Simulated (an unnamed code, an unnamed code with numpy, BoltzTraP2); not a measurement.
# Strain and the band edges of KAgF2 (invented, alpha-NaFeO2 type), part 2 of 2

Aim: how do the band edges of KAgF2 (invented, alpha-NaFeO2 type) move and split under small strains? The cell was relaxed beforehand at this level; its volume lies 1.1 % over that of the starting entry.

unnamed code; DFT PBE, scalar-relativistic, plane waves, PAW.

So far. Step 5 (Strained cell: uniform, -0.5 %): The pressure is 0.64 GPa.

### Step 8. Strained cell: along z, +0.5 %

A stretch along z gives the potentials and stresses for that axis.

The cell differs from the one that the last finished run ended in (a 6.272 → 6.302 Å, b 6.272 → 6.302 Å, c 6.274 → 6.302 Å).

File input.yaml:

```yaml
crystal:
  lattice:
    - [1.8601827251, 1.0739768331, 5.9246205566]
    - [-1.8601827251, 1.0739768331, 5.9246205566]
    - [0.0, -2.1479541582, 5.9246204665]
  atoms:
    - { symbol: K, position: [1.0, 0.0, 0.0] }
    - { symbol: Ag, position: [0.5, 0.5, 0.5] }
    - { symbol: F, position: [0.2445644565, 0.2445644565, 0.2445644565] }
    - { symbol: F, position: [0.7554355435, 0.7554355435, 0.7554355435] }
kpoints:
  mp_grid: { grid: [9, 9, 9] }
hamiltonian:
  xc: pbe
scf:
  occupations: { method: gaussian, width: 0.01 }
  n_extra_bands: 7
output:
  forces: true
  stress: true
  eigenvalues: true
  eigenstates:
    kpoints: [[0.0, 0.0, 0.0], [0.0, 0.0, 0.5], [0.0, 0.5, 0.0], [0.5, 0.0, 0.0]]
  write_potential: true
  volumetric_format: npy
relax:
  adjacent_minimum: "off"
  f_tol: 0.002
  max_steps: 30
```

Run with:

```console
dft run input.yaml --threads 2 --pin off --max-ram 5120MiB --backend cpu --events-out ev --progress --plain --runs-dir out
```

Numbers of over 12 decimals in the logs are rounded to 6 here.

The log of the run:

```text
[...]
Crystal: 4 atoms, lattice volume = 71.017 Å³
Basis set: ecut = 420 eV, 1417 PW (Γ), FFT grids on a1−a2, a2, −a2+a3, exchange–correlation on 50×90×50 points (8 copies of the dense FFT grid, shifted against one another)
Bands: 28, of which v1, the nominal top of the filled ones, is band 21 counted from 1 (20 counted from 0)
Symmetry: 12 space group operations
[...]
--- Relaxed structure (2 steps of the walk, 2 accepted, 0 SCFs on fresh bases) ---
  F+E_penalty+E_count = -10746.75972768 eV   max|allowed force component| = 1.720e-3 eV/Å
  atoms:
    - { symbol: K, position: [1.0, 1.1102230246251565e-16, -5.551115123125783e-17] }
    - { symbol: Ag, position: [0.500000, 0.500000, 0.500000] }
    - { symbol: F, position: [0.244643, 0.244643, 0.244643] }
    - { symbol: F, position: [0.755357, 0.755357, 0.755357] }
[key lines of the parts left out:]
SCF converged after 5 iterations
Free energy (F): -10746.759728 eV
Fermi energy:    5.992442 eV
P = ⅓ Tr σ = -0.1948 GPa (-1.948 kbar)
```

Run time: 8.6 s. Hardware: 2 threads of Arm Neoverse V2, shared host; peak memory 0.43 GiB.

From the run's Fermi level; bands 1 to 21 are filled. Levels at the listed points:

```tsv
k1	k2	k3	band 19 (eV)	band 20 (eV)	band 21 (eV)	band 22 (eV)	band 23 (eV)	band 24 (eV)
0	0	0	-1.785	-0.9797	-0.9797	0.8992	5.888	6.328
0	0	0.5	-1.624	-1.102	-0.8966	4.481	5.428	5.889
0	0.5	0	-1.624	-1.102	-0.8966	4.481	5.428	5.889
0.5	0	0	-1.624	-1.102	-0.8966	4.481	5.428	5.889
```

### Step 9. Strained cell: along z, -0.5 %

The same strain reversed: the difference of the two runs gives the linear term.

The cell differs from the one that the last finished run ended in (a 6.302 → 6.247 Å, b 6.302 → 6.247 Å, c 6.302 → 6.247 Å, α 34.3 → 34.7°, β 34.3 → 34.7°, γ 34.3 → 34.7°).

Edit input.yaml of step 8 so:

```diff
@@ -2,5 +2,5 @@
   lattice:
-    - [1.8601827251, 1.0739768331, 5.9246205566]
-    - [-1.8601827251, 1.0739768331, 5.9246205566]
-    - [0.0, -2.1479541582, 5.9246204665]
+    - [1.8601827251, 1.0739768331, 5.8656691083]
+    - [-1.8601827251, 1.0739768331, 5.8656691083]
+    - [0.0, -2.1479541582, 5.8656690191]
   atoms:
```

The log of the run:

```text
[...]
Crystal: 4 atoms, lattice volume = 70.310 Å³
Basis set: ecut = 420 eV, 1393 PW (Γ), FFT grids on a1−a2, a2, −a2+a3, exchange–correlation on 50×90×50 points (8 copies of the dense FFT grid, shifted against one another)
Bands: 28, of which v1, the nominal top of the filled ones, is band 21 counted from 1 (20 counted from 0)
Symmetry: 12 space group operations
[...]
--- Relaxed structure (2 steps of the walk, 2 accepted, 0 SCFs on fresh bases) ---
  F+E_penalty+E_count = -10746.75973391 eV   max|allowed force component| = 1.897e-3 eV/Å
  atoms:
    - { symbol: K, position: [1.000000, 1.1102230246251565e-16, -5.551115123125783e-17] }
    - { symbol: Ag, position: [0.5, 0.5, 0.500000] }
    - { symbol: F, position: [0.244475, 0.244475, 0.244475] }
    - { symbol: F, position: [0.755525, 0.755525, 0.755525] }
[key lines of the parts left out:]
SCF converged after 5 iterations
Free energy (F): -10746.759734 eV
Fermi energy:    6.122696 eV
P = ⅓ Tr σ = 0.1997 GPa (1.997 kbar)
```

Elapsed: 8.7 s, on 2 threads; peak memory 0.43 GiB.

From the run's Fermi level; bands 1 to 21 are filled. Levels at the listed points:

```tsv
k1	k2	k3	band 19 (eV)	band 20 (eV)	band 21 (eV)	band 22 (eV)	band 23 (eV)	band 24 (eV)
0	0	0	-1.794	-0.9757	-0.9757	0.8996	5.91	6.383
0	0	0.5	-1.648	-1.114	-0.8972	4.49	5.427	5.88
0	0.5	0	-1.648	-1.114	-0.8972	4.49	5.427	5.88
0.5	0	0	-1.648	-1.114	-0.8972	4.49	5.427	5.88
```

### Step 10. Deformation potentials

Levels of different cells share no zero. Differences between bands need none; single edges are taken against a deep semicore band.

This step: DFT PBE, scalar-relativistic, plane waves, PAW (unnamed code with numpy post-processing).

This step gave:

* modulus for uniform scaling (Voigt): 40.9 GPa
* conduction volume potential: -0.635 eV, from the deepest semicore band
* valence volume potential: -0.951 eV, from the deepest semicore band
* longitudinal constants: 50.7, 50.7, 51.1 GPa, along x, y and z of the run's Cartesian frame, ions relaxed
* effective acoustic potentials: 1.18, 1.62 eV, electrons and holes, as the scattering model takes them: the volume part, with a shear part where a uniaxial potential or b and d were obtained; below cubic symmetry the r.m.s. over the strain directions that were run, each counted once
* bulk modulus: 40.7 GPa
* volume deformation potential of the gap: 0.315 eV, dE_gap/dlnV
* pressure coefficient of the gap: -6.5 meV/GPa

Central differences at +-0.005; hydro per unit volume strain; mean over a degenerate set; potential at the nuclei: smooth potential under a Gaussian of 0.2 Å, mean over atoms; neither reference gives absolute potentials. Deformation, by row:

```tsv
strain	band	point	kx (Å⁻¹)	ky (Å⁻¹)	kz (Å⁻¹)	dE/d(strain), from the electrostatic potential at the nuclei (eV)	the same from the deepest semicore band (eV)	lowest branch less the mean (eV)	highest branch less the mean (eV)
hydro	conduction	Γ	0	0	0	-	-0.635	-	-
hydro	valence	L	0	0.975	-0.178	-	-0.951	-	-
xx	conduction	Γ	0	0	0	-	-0.077	-	-
xx	valence	L	0	0.975	-0.178	-	-2.857	-	-
xx	valence	L	0.844	-0.488	-0.178	-	0.381	-	-
zz	conduction	Γ	0	0	0	-	-1.663	-	-
zz	valence	L	0	0.975	-0.178	-	-1.561	-	-
```

One per cent more volume, by uniform scaling, moves the gap of 1.80 eV by +3 meV.

### Step 11. Results

| Property | Result |
| --- | --- |
| modulus for uniform scaling (Voigt) | 40.9 GPa |
| conduction volume potential | -0.635 eV, from the deepest semicore band |
| valence volume potential | -0.951 eV, from the deepest semicore band |
| longitudinal constants | 50.7, 50.7, 51.1 GPa, along x, y and z of the run's Cartesian frame, ions relaxed |
| effective acoustic potentials | 1.18, 1.62 eV, electrons and holes, as the scattering model takes them: the volume part, with a shear part where a uniaxial potential or b and d were obtained; below cubic symmetry the r.m.s. over the strain directions that were run, each counted once |
| bulk modulus | 40.7 GPa |
| volume deformation potential of the gap | 0.315 eV, dE_gap/dlnV |
| pressure coefficient of the gap | -6.5 meV/GPa |

What this shows: The gap changes by 0.32 eV per unit of uniform volume strain, and by -6 meV per GPa of hydrostatic pressure. Uniform shrinking of the cell narrows the gap. Differences between bands need no reference. Shifts of a single edge depend on the reference, and the one used here is not absolute. Spin–orbit coupling is left out, which can shift and split bands of the heavier elements. The structure was built on a prototype and is not known to exist; its stability against other structures was not tested. Heavy hole masses rest on level differences of a few meV, which the changing plane-wave count disturbs at this cutoff; they can be off by a quarter. Below cubic symmetry pressure strains the axes unequally, so the pressure coefficient is built from the potentials along the axes and differs from −a/B.

[Launcher and loader lines and one remark on files are left out of these logs.]

[Logs are printed without paths, hosts, clocks, repeated set-up lines and the standing remarks that a program may print on its own settings, such as how far it seeks lower states.]

[Hosts, paths, dates, database ids (printed as entryN), source tags and the programs' standing remarks are cut or masked in the printed files.]
